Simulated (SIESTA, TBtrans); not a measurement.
# Green-function transport: 9 atomic layers of ZnSe(001), Se-terminated, between Pd(100) leads (relaxed at zero bias, lead layers held)

A study of how the conductance of 9 atomic layers of ZnSe(001), Se-terminated, between Pd(100) leads (relaxed at zero bias, lead layers held) changes with the level of theory. The current runs along the third cell vector; the first and last atoms are layers of the leads.

Main program and level: SIESTA 5.4.2 and TBtrans 5.4.2; PBE, numerical atomic orbitals (DZP), PseudoDojo norm-conserving files converted to PSML; other levels are named step by step, in the first sound run; inputs show where later runs differ.

This is a report of a sequence of runs, with most program output left out.

In doubt: a PseudoDojo file used here is known to give poor structures and forces, which bears on pressures, cells, forces and phonons.

### Step 1. The starting structure

The cell holds 35 atoms: 26 Pd, 5 Se and 4 Zn. Its edges and angles: a = 3.940 Å, b = 3.940 Å, c = 39.027 Å, α = 90.0°, β = 90.0°, γ = 90.0°. Regions: left electrode layer, 8 atoms (8 Pd); scattering region, 19 atoms (10 Pd, 5 Se and 4 Zn); right electrode layer, 8 atoms (8 Pd). The structure's axis is c.

### Step 2. Relaxation with the leads held

Contact distances set the coupling to the leads, so they are relaxed before any transport step; the lead layers are held so that they stay copies of the electrode cell.

The input, RELAX.fdf:

```
SystemLabel RELAX
NumberOfAtoms 35
NumberOfSpecies 3
%block ChemicalSpeciesLabel
  1 46 Pd
  2 34 Se
  3 30 Zn
%endblock ChemicalSpeciesLabel
LatticeConstant 1.0 Ang
%block LatticeVectors
  3.940000 0.000000 0.000000
  0.000000 3.940000 0.000000
  0.000000 0.000000 39.026839
%endblock LatticeVectors
AtomicCoordinatesFormat Ang
%block AtomicCoordinatesAndAtomicSpecies
  0.000000 0.000000 0.985000 1
  1.970000 1.970000 0.985000 1
  1.970000 0.000000 2.955000 1
  0.000000 1.970000 2.955000 1
  0.000000 0.000000 4.925000 1
  1.970000 1.970000 4.925000 1
  1.970000 0.000000 6.895000 1
  0.000000 1.970000 6.895000 1
  0.000000 0.000000 8.865000 1
  1.970000 1.970000 8.865000 1
  1.970000 0.000000 10.835000 1
  0.000000 1.970000 10.835000 1
  0.000000 0.000000 12.637221 2
  1.970000 0.000000 14.110021 3
  1.970000 1.970000 15.582820 2
  0.000000 1.970000 17.055620 3
  0.000000 0.000000 18.528420 2
  1.970000 0.000000 20.001219 3
  1.970000 1.970000 21.474019 2
  0.000000 1.970000 22.946819 3
  0.000000 0.000000 24.419618 2
  1.970000 0.000000 26.221839 1
  0.000000 1.970000 26.221839 1
  0.000000 0.000000 28.191839 1
  1.970000 1.970000 28.191839 1
  1.970000 0.000000 30.161839 1
  0.000000 1.970000 30.161839 1
  0.000000 0.000000 32.131839 1
  1.970000 1.970000 32.131839 1
  1.970000 0.000000 34.101839 1
  0.000000 1.970000 34.101839 1
  0.000000 0.000000 36.071839 1
  1.970000 1.970000 36.071839 1
  1.970000 0.000000 38.041839 1
  0.000000 1.970000 38.041839 1
%endblock AtomicCoordinatesAndAtomicSpecies
XC.Functional GGA
XC.Authors PBE
PAO.BasisSize DZP
PAO.EnergyShift 0.01 Ry
PAO.SplitNorm 0.15
Mesh.Cutoff 200 Ry
ElectronicTemperature 1200 K
Spin non-polarized
MaxSCFIterations 100
SCF.MustConverge false
SCF.DM.Tolerance 0.001
SCF.H.Tolerance 0.01 eV
SCF.Mixer.Method Pulay
SCF.Mixer.Weight 0.1
SCF.Mixer.History 8
WriteMullikenPop 1
%block kgrid.MonkhorstPack
  4 0 0 0.0
  0 4 0 0.0
  0 0 1 0.0
%endblock kgrid.MonkhorstPack
Diag.ParallelOverK true
MD.TypeOfRun Broyden
MD.Steps 14
MD.MaxForceTol 0.1 eV/Ang
MD.MaxDispl 0.15 Ang
Geometry.Must.Converge false
WriteForces true
WriteMDXmol true
%block Geometry.Constraints
  atom [1 -- 8]
  atom [28 -- 35]
%endblock Geometry.Constraints
```

The run is started by

```
OMP_NUM_THREADS=1 mpirun -n 4 siesta RELAX.fdf > relax.out
```

Wall time 9.6 min (4 MPI ranks of Arm Neoverse V2, shared host); peak memory 1.3 GiB.

The steps of the relaxation:

```
step  energy less that of the first step (eV)
   1                                   0.0000
   2                                  -0.0367
   3                                  -0.1367
   4                                  -0.1339
   5                                  -0.1452
```

The atoms that moved most (Å):

```
atom     dx     dy      dz  length
Pd23  0.000  0.000   0.087   0.087
Pd11  0.000  0.000  -0.086   0.086
Pd22  0.000  0.000  -0.081   0.081
Pd12  0.000  0.000   0.080   0.080
Pd25  0.000  0.000   0.041   0.041
Pd10  0.000  0.000  -0.039   0.039
Se13  0.000  0.000  -0.033   0.033
Se21  0.000  0.000   0.033   0.033
```

Final coordinates:

```xyz
35
Lattice="3.9400 0.0000 0.0000 0.0000 3.9400 0.0000 0.0000 0.0000 39.0268" Properties=species:S:1:pos:R:3 pbc="T T T"
Pd    0.0000    0.0000    0.9850
Pd    1.9700    1.9700    0.9850
Pd    1.9700    0.0000    2.9550
Pd    0.0000    1.9700    2.9550
Pd    0.0000    0.0000    4.9250
Pd    1.9700    1.9700    4.9250
Pd    1.9700    0.0000    6.8950
Pd    0.0000    1.9700    6.8950
Pd    0.0000    0.0000    8.8817
Pd    1.9700    1.9700    8.8257
Pd    1.9700    0.0000   10.7486
Pd    0.0000    1.9700   10.9149
Se    0.0000    0.0000   12.6041
Zn    1.9700    0.0000   14.1223
Se    1.9700    1.9700   15.5929
Zn    0.0000    1.9700   17.0635
Se    0.0000    0.0000   18.5296
Zn    1.9700    0.0000   19.9950
Se    1.9700    1.9700   21.4656
Zn    0.0000    1.9700   22.9347
Se    0.0000    0.0000   24.4525
Pd    1.9700    0.0000   26.1411
Pd    0.0000    1.9700   26.3086
Pd    0.0000    0.0000   28.1753
Pd    1.9700    1.9700   28.2333
Pd    1.9700    0.0000   30.1689
Pd    0.0000    1.9700   30.1624
Pd    0.0000    0.0000   32.1318
Pd    1.9700    1.9700   32.1318
Pd    1.9700    0.0000   34.1018
Pd    0.0000    1.9700   34.1018
Pd    0.0000    0.0000   36.0718
Pd    1.9700    1.9700   36.0718
Pd    1.9700    0.0000   38.0418
Pd    0.0000    1.9700   38.0418
```

Numbers from this step:

| Item | Value |
| --- | --- |
| free energy | -135069.3916 eV |
| Fermi energy | -4.348 eV |
| orbitals | 660 |
| largest force component on a free atom | 0.04856 eV/Å |
| geometry steps | 6 |

The path lists 5 of the run's 6 geometries; the energy of the last one is missing from the table. From the first geometry to the last the energy changes by -0.145 eV.

### Step 3. Bulk run of the lead

This step: PBE, numerical atomic orbitals (DZP), PseudoDojo norm-conserving files converted to PSML; periodic bulk run (SIESTA 5.4.2).

System of this step: principal layer of the lead. The cell holds 8 atoms: 8 Pd. Cell: a = 3.940 Å, b = 3.940 Å, c = 7.880 Å, α = 90.0°, β = 90.0°, γ = 90.0°. The structure's axis is c.

First the electrode alone: a periodic run of one principal layer, saved for the self-energies. Its Fermi level is the reference for all that follows.

The input, ELEC.fdf:

```
SystemLabel ELEC
NumberOfAtoms 8
NumberOfSpecies 3
%block ChemicalSpeciesLabel
  1 46 Pd
  2 34 Se
  3 30 Zn
%endblock ChemicalSpeciesLabel
LatticeConstant 1.0 Ang
%block LatticeVectors
  3.940000 0.000000 0.000000
  0.000000 3.940000 0.000000
  0.000000 0.000000 7.880000
%endblock LatticeVectors
AtomicCoordinatesFormat Ang
%block AtomicCoordinatesAndAtomicSpecies
  0.000000 0.000000 0.985000 1
  1.970000 1.970000 0.985000 1
  1.970000 0.000000 2.955000 1
  0.000000 1.970000 2.955000 1
  0.000000 0.000000 4.925000 1
  1.970000 1.970000 4.925000 1
  1.970000 0.000000 6.895000 1
  0.000000 1.970000 6.895000 1
%endblock AtomicCoordinatesAndAtomicSpecies
XC.Functional GGA
XC.Authors PBE
PAO.BasisSize DZP
PAO.EnergyShift 0.01 Ry
PAO.SplitNorm 0.15
Mesh.Cutoff 300 Ry
ElectronicTemperature 300 K
Spin non-polarized
MaxSCFIterations 200
SCF.MustConverge true
SCF.DM.Tolerance 0.0001
SCF.H.Tolerance 0.001 eV
SCF.Mixer.Method Pulay
SCF.Mixer.Weight 0.05
SCF.Mixer.History 10
WriteMullikenPop 1
%block kgrid.MonkhorstPack
  8 0 0 0.0
  0 8 0 0.0
  0 0 12 0.0
%endblock kgrid.MonkhorstPack
Diag.ParallelOverK true
TS.HS.Save true
TS.DE.Save true
```

The run is started by

```
OMP_NUM_THREADS=1 mpirun -n 4 siesta ELEC.fdf > periodic.lead.out
```

Run time: 26 s. Hardware: 4 MPI ranks; peak memory 0.89 GiB.

This step gave:

| Property | Result |
| --- | --- |
| free energy | -29486.8948 eV |
| Fermi energy | -5.536 eV |
| orbitals | 152 |
| largest coupling past the next principal layer | 0 eV |

SIESTA lists orbital radii in bohr. The longest on the lead's atoms, 7.50 bohr, is 3.97 Å, so two such orbitals overlap up to 7.94 Å; the nearest atoms of layers two apart are 10.05 Å apart. The projectors of the pseudopotentials let the Hamiltonian reach a little farther than the overlap.

A principal layer may touch only the next one. The stored Hamiltonian has no element past the next layer.

### Step 4. The junction at zero bias, case PBE, DZP, periodic

This step: PBE, numerical atomic orbitals (DZP), PseudoDojo norm-conserving files converted to PSML; periodic run of the junction (SIESTA 5.4.2).

System of this step: 9 atomic layers of ZnSe(001), Se-terminated, between Pd(100) leads as built, then relaxed. The cell holds 35 atoms: 26 Pd, 5 Se and 4 Zn. Cell: a = 3.940 Å, b = 3.940 Å, c = 39.027 Å, α = 90.0°, β = 90.0°, γ = 90.0°. Regions: left electrode layer, 8 atoms (8 Pd); scattering region, 19 atoms (10 Pd, 5 Se and 4 Zn); right electrode layer, 8 atoms (8 Pd). The structure's axis is c.

The junction runs as a periodic cell, and its Hamiltonian is saved for the transmission.

The input, DEV.fdf:

```
SystemLabel DEV
NumberOfAtoms 35
NumberOfSpecies 3
%block ChemicalSpeciesLabel
  1 46 Pd
  2 34 Se
  3 30 Zn
%endblock ChemicalSpeciesLabel
LatticeConstant 1.0 Ang
%block LatticeVectors
  3.940000 0.000000 0.000000
  0.000000 3.940000 0.000000
  0.000000 0.000000 39.026839
%endblock LatticeVectors
AtomicCoordinatesFormat Ang
%block AtomicCoordinatesAndAtomicSpecies
  0.000000 0.000000 0.985000 1
  1.970000 1.970000 0.985000 1
  1.970000 0.000000 2.955000 1
  0.000000 1.970000 2.955000 1
  0.000000 0.000000 4.925000 1
  1.970000 1.970000 4.925000 1
  1.970000 0.000000 6.895000 1
  0.000000 1.970000 6.895000 1
  -0.000000 0.000000 8.881677 1
  1.970000 1.970000 8.825675 1
  1.970000 0.000000 10.748637 1
  0.000000 1.970000 10.914949 1
  0.000000 0.000000 12.604052 2
  1.970000 0.000000 14.122324 3
  1.970000 1.970000 15.592940 2
  -0.000000 1.970000 17.063515 3
  -0.000000 -0.000000 18.529584 2
  1.970000 0.000000 19.994962 3
  1.970000 1.970000 21.465555 2
  0.000000 1.970000 22.934705 3
  0.000000 -0.000000 24.452451 2
  1.970000 -0.000000 26.141126 1
  0.000000 1.970000 26.308593 1
  -0.000000 0.000000 28.175275 1
  1.970000 1.970000 28.233328 1
  1.970000 -0.000000 30.168879 1
  -0.000000 1.970000 30.162379 1
  0.000000 0.000000 32.131839 1
  1.970000 1.970000 32.131839 1
  1.970000 0.000000 34.101839 1
  0.000000 1.970000 34.101839 1
  0.000000 0.000000 36.071839 1
  1.970000 1.970000 36.071839 1
  1.970000 0.000000 38.041839 1
  0.000000 1.970000 38.041839 1
%endblock AtomicCoordinatesAndAtomicSpecies
XC.Functional GGA
XC.Authors PBE
PAO.BasisSize DZP
PAO.EnergyShift 0.01 Ry
PAO.SplitNorm 0.15
Mesh.Cutoff 300 Ry
ElectronicTemperature 300 K
Spin non-polarized
MaxSCFIterations 200
SCF.MustConverge true
SCF.DM.Tolerance 0.0001
SCF.H.Tolerance 0.001 eV
SCF.Mixer.Method Pulay
SCF.Mixer.Weight 0.05
SCF.Mixer.History 10
WriteMullikenPop 1
%block kgrid.MonkhorstPack
  8 0 0 0.0
  0 8 0 0.0
  0 0 2 0.0
%endblock kgrid.MonkhorstPack
%block TS.Elecs
  Left
  Right
%endblock TS.Elecs
%block TS.Elec.Left
  HS ELEC.TSHS
  DM-init bulk
  chemical-potential Left
  semi-inf-direction -A3
  electrode-position 1
  bulk true
  Eta 0.0001 eV
  Out-of-core false
  tbt.Out-of-core false
%endblock TS.Elec.Left
%block TS.Elec.Right
  HS ELEC.TSHS
  DM-init bulk
  chemical-potential Right
  semi-inf-direction +A3
  electrode-position end -1
  bulk true
  Eta 0.0001 eV
  Out-of-core false
  tbt.Out-of-core false
%endblock TS.Elec.Right
%block TS.ChemPots
  Left
  Right
%endblock TS.ChemPots
%block TS.ChemPot.Left
  mu V/2
  contour.eq
    begin
      C-Left
      T-Left
    end
%endblock TS.ChemPot.Left
%block TS.Contour.C-Left
  part circle
  from -150.0 eV + V/2 to -10 kT + V/2
  points 40
  method g-legendre
%endblock TS.Contour.C-Left
%block TS.Contour.T-Left
  part tail
  from prev to inf
  points 10
  method g-fermi
%endblock TS.Contour.T-Left
%block TS.ChemPot.Right
  mu -V/2
  contour.eq
    begin
      C-Right
      T-Right
    end
%endblock TS.ChemPot.Right
%block TS.Contour.C-Right
  part circle
  from -150.0 eV - V/2 to -10 kT - V/2
  points 40
  method g-legendre
%endblock TS.Contour.C-Right
%block TS.Contour.T-Right
  part tail
  from prev to inf
  points 10
  method g-fermi
%endblock TS.Contour.T-Right
TS.Elecs.Neglect.Principal true
TS.Contours.Eq.Pole 2.5 eV
%block TS.Contours.nEq
  neq
%endblock TS.Contours.nEq
%block TS.Contour.nEq.neq
  part line
  from -|V|/2 - 5 kT to |V|/2 + 5 kT
  delta 0.02 eV
  method mid-rule
%endblock TS.Contour.nEq.neq
Diag.ParallelOverK true
SaveElectrostaticPotential true
DM.UseSaveDM true
SolutionMethod diagon
TS.HS.Save true
```

The run is started by

```
OMP_NUM_THREADS=1 mpirun -n 4 siesta DEV.fdf > periodic.scf0.out
```

It took 14 min on 4 MPI ranks; peak memory 1.6 GiB.

This step gave:

```
free energy  : -135068.4587 eV
Fermi energy : -4.373 eV
orbitals     : 660
lead step    : -0.004491 eV
```

This run is periodic; the leads' self-energies come in only at the next step. Counted from each run's Fermi level, the end layer's on-site energies lie 0.0045 eV from those of the bulk electrode, a small step on average.

### Step 5. T(E) at 0 V, case PBE, DZP, periodic

This step: PBE, numerical atomic orbitals (DZP), PseudoDojo norm-conserving files converted to PSML; Hamiltonian of the periodic cell between leads' self-energies (TBtrans 5.4.2).

T(E) comes from the Green function of the saved Hamiltonian with both leads attached, energy by energy.

The input, TBT.fdf:

```
TS.Voltage 0 eV
TBT.HS DEV.TSHS
%block TBT.k
  14 0 0 0.0
  0 14 0 0.0
  0 0 1 0.0
%endblock TBT.k
%block TBT.Contour.line
  from -1.02 eV to 1.02 eV
  delta 0.04 eV
  method mid-rule
%endblock TBT.Contour.line
TBT.T.Bulk true
TBT.DOS.Gf true
TBT.T.Eig 0
TBT.Elecs.Eta 0.0001 eV
%include DEV.fdf
```

The run is started by

```
OMP_NUM_THREADS=1 mpirun -n 4 tbtrans TBT.fdf > periodic.tbt0.out
```

It took 6.8 min on 4 MPI ranks; peak memory 0.24 GiB.

Numbers from this step:

| Property | Result |
| --- | --- |
| transmission at the Fermi level | 0.01528 |
| open channels of the lead | 3.163 |
| conductance | 0.01707 G₀ |
| conductance per area | 8.52e12 S/m² |

One spin. The transmission by energy, zero at the Fermi level:

```
energy (eV)  transmission
     -1.000       0.00925
     -0.960       0.00883
     -0.880       0.00939
     -0.840       0.00943
     -0.800       0.00843
     -0.720       0.00965
     -0.680       0.00942
     -0.640       0.00975
     -0.560       0.00968
     -0.520       0.00998
     -0.440        0.0106
     -0.400        0.0118
     -0.360        0.0131
     -0.280        0.0146
     -0.240        0.0163
     -0.200        0.0164
     -0.120        0.0370
     -0.080        0.0194
     -0.040        0.0169
      0.000        0.0153
      0.040        0.0149
      0.080        0.0293
      0.120        0.0127
      0.200        0.0237
      0.240       0.00946
      0.280       0.00438
      0.360       0.00526
      0.400       0.00627
      0.440       0.00813
      0.520       0.00652
      0.560       0.00695
      0.640       0.00818
      0.680       0.00896
      0.720       0.00987
      0.800        0.0121
      0.840        0.0135
      0.880        0.0151
      0.960        0.0189
      1.000        0.0211
```

At the mean Fermi level; k in fractions of b1, b2. Transmission by k, the first 40 of 100 rows:

```
      k1       k2    weight         t
 -0.4286        0    0.0102   0.01106
 -0.3571        0    0.0102  0.008631
 -0.2857        0    0.0102  0.005802
 -0.2143        0    0.0102  0.001245
 -0.1429        0    0.0102    0.1308
-0.07143        0    0.0102    0.2315
       0        0  0.005102    0.1497
     0.5        0  0.005102   0.01098
 -0.4286  0.07143    0.0102  0.009513
 -0.3571  0.07143    0.0102   6.52e-4
 -0.2857  0.07143    0.0102   0.01186
 -0.2143  0.07143    0.0102  0.009664
 -0.1429  0.07143    0.0102   0.01773
-0.07143  0.07143    0.0102    0.1465
       0  0.07143    0.0102    0.2358
 0.07143  0.07143    0.0102    0.1465
  0.1429  0.07143    0.0102   0.01773
  0.2143  0.07143    0.0102  0.009664
  0.2857  0.07143    0.0102   0.01186
  0.3571  0.07143    0.0102   6.52e-4
  0.4286  0.07143    0.0102  0.009513
     0.5  0.07143    0.0102  0.009293
 -0.4286   0.1429    0.0102   0.00282
 -0.3571   0.1429    0.0102   9.36e-4
 -0.2857   0.1429    0.0102  0.003017
 -0.2143   0.1429    0.0102  0.002755
 -0.1429   0.1429    0.0102  0.002942
-0.07143   0.1429    0.0102   0.02164
       0   0.1429    0.0102     0.128
 0.07143   0.1429    0.0102   0.02164
  0.1429   0.1429    0.0102  0.002942
  0.2143   0.1429    0.0102  0.002755
  0.2857   0.1429    0.0102  0.003017
  0.3571   0.1429    0.0102   9.36e-4
  0.4286   0.1429    0.0102   0.00282
     0.5   0.1429    0.0102  0.001313
 -0.4286   0.2143    0.0102  0.002201
 -0.3571   0.2143    0.0102   2.19e-5
 -0.2857   0.2143    0.0102   0.00206
 -0.2143   0.2143    0.0102  0.004968
```

Mulliken DOS an atom, one spin over height of the atomic layer and energy from the Fermi level.

Ten even steps from '_' (0.01 states/eV) to '@' (1.72 states/eV), each cell a mean:
```
____________________________
____________________________
____________________________
____________________________
____________________________
____________________________
......______________......__
__..________________________
--::::______________::::--::
==--..______________..------
**==..______________..==++**
##++..______________..++**%%
@@++..______________..++%%@@
%%++..______________..++##%%
##++..______________..++****
**==..______________..==**++
**==..______________..==++++
++++..______________..++++==
++++..______________..++++++
++++..______________..++++++
++++__________________++++==
++++__________________++++++
```
Columns: height of the atomic layer (Å) from 8.85 to 30.2 (not evenly spaced); rows upwards: energy from the Fermi level (eV) from -1 to 1.

One spin. Table of open channels of the lead by energy, zero at the Fermi level:

energy (eV), open channels of the lead and a bar from the least value:
```
   -1.000       4.45 ###########################
   -0.960       4.53 ############################
   -0.880       4.36 ##########################
   -0.840       4.28 ##########################
   -0.800       4.30 ##########################
   -0.720       4.36 ##########################
   -0.680       4.30 ##########################
   -0.640       4.51 ############################
   -0.560       4.42 ###########################
   -0.520       4.45 ###########################
   -0.440       4.55 ############################
   -0.400       4.77 ##############################
   -0.360       4.65 #############################
   -0.280       4.79 ##############################
   -0.240       4.61 ############################
   -0.200       4.65 #############################
   -0.120       4.61 ############################
   -0.080       4.26 ##########################
   -0.040       3.65 #####################
    0.000       3.16 ################
    0.040       2.69 #############
    0.080       2.27 #########
    0.120       1.98 #######
    0.200       1.68 ####
    0.240       1.47 ##
    0.280       1.19 
    0.360       1.19 
    0.400       1.23 
    0.440       1.31 #
    0.520       1.31 #
    0.560       1.29 #
    0.640       1.33 #
    0.680       1.33 #
    0.720       1.33 #
    0.800       1.33 #
    0.840       1.41 ##
    0.880       1.45 ##
    0.960       1.45 ##
    1.000       1.45 ##
```

One spin; device region. The density of states, device by energy, zero at the Fermi level; read off at these points:

energy (eV), density of states, device (states/eV) and a bar:
```
   -1.000        9.9 ###################
   -0.920        9.8 ###################
   -0.880        9.4 ##################
   -0.800       11.5 ######################
   -0.720        9.6 ##################
   -0.680       10.7 #####################
   -0.640        9.3 ##################
   -0.600        9.6 ##################
   -0.520        9.6 ##################
   -0.440       10.3 ####################
   -0.360       11.0 #####################
   -0.320       11.4 ######################
   -0.240       12.7 #########################
   -0.160       15.0 ##############################
   -0.120       13.8 ###########################
   -0.040       12.5 ########################
    0.000       10.9 #####################
    0.040       11.7 #######################
    0.120        6.7 ############
    0.160        7.0 #############
    0.200        9.5 ##################
    0.240        4.3 #######
    0.320        1.8 #
    0.360        2.3 ##
    0.440        2.9 ####
    0.520        1.6 #
    0.600        1.3 
    0.640        1.3 
    0.720        1.2 
    0.800        1.2 
    0.880        1.4 
    0.920        1.4 
    1.000        1.4
```

The conductance is 0.0171 G0. That is a thermal mean; T at the Fermi level itself gives 0.0153 G0, and T(E) is not smooth near it. By hand: With G0 = 2e²/h = 77.48 µS, G = 0.0171 × 77.48 µS = 1.32 µS, a resistance of 756 kΩ a cell. Per area that is a resistance of 0.117 Ω µm². The largest transmission lies at k = (0.00, 0.07), 0.24.

(Continued in part 2 of 2.)

[Logs are printed without paths, hosts, clocks, repeated set-up lines and the standing remarks that a program may print on its own settings, such as how far it seeks lower states.]

[Hosts, paths, dates, database ids (printed as entryN), source tags and the programs' standing remarks are cut or masked in the printed files.]
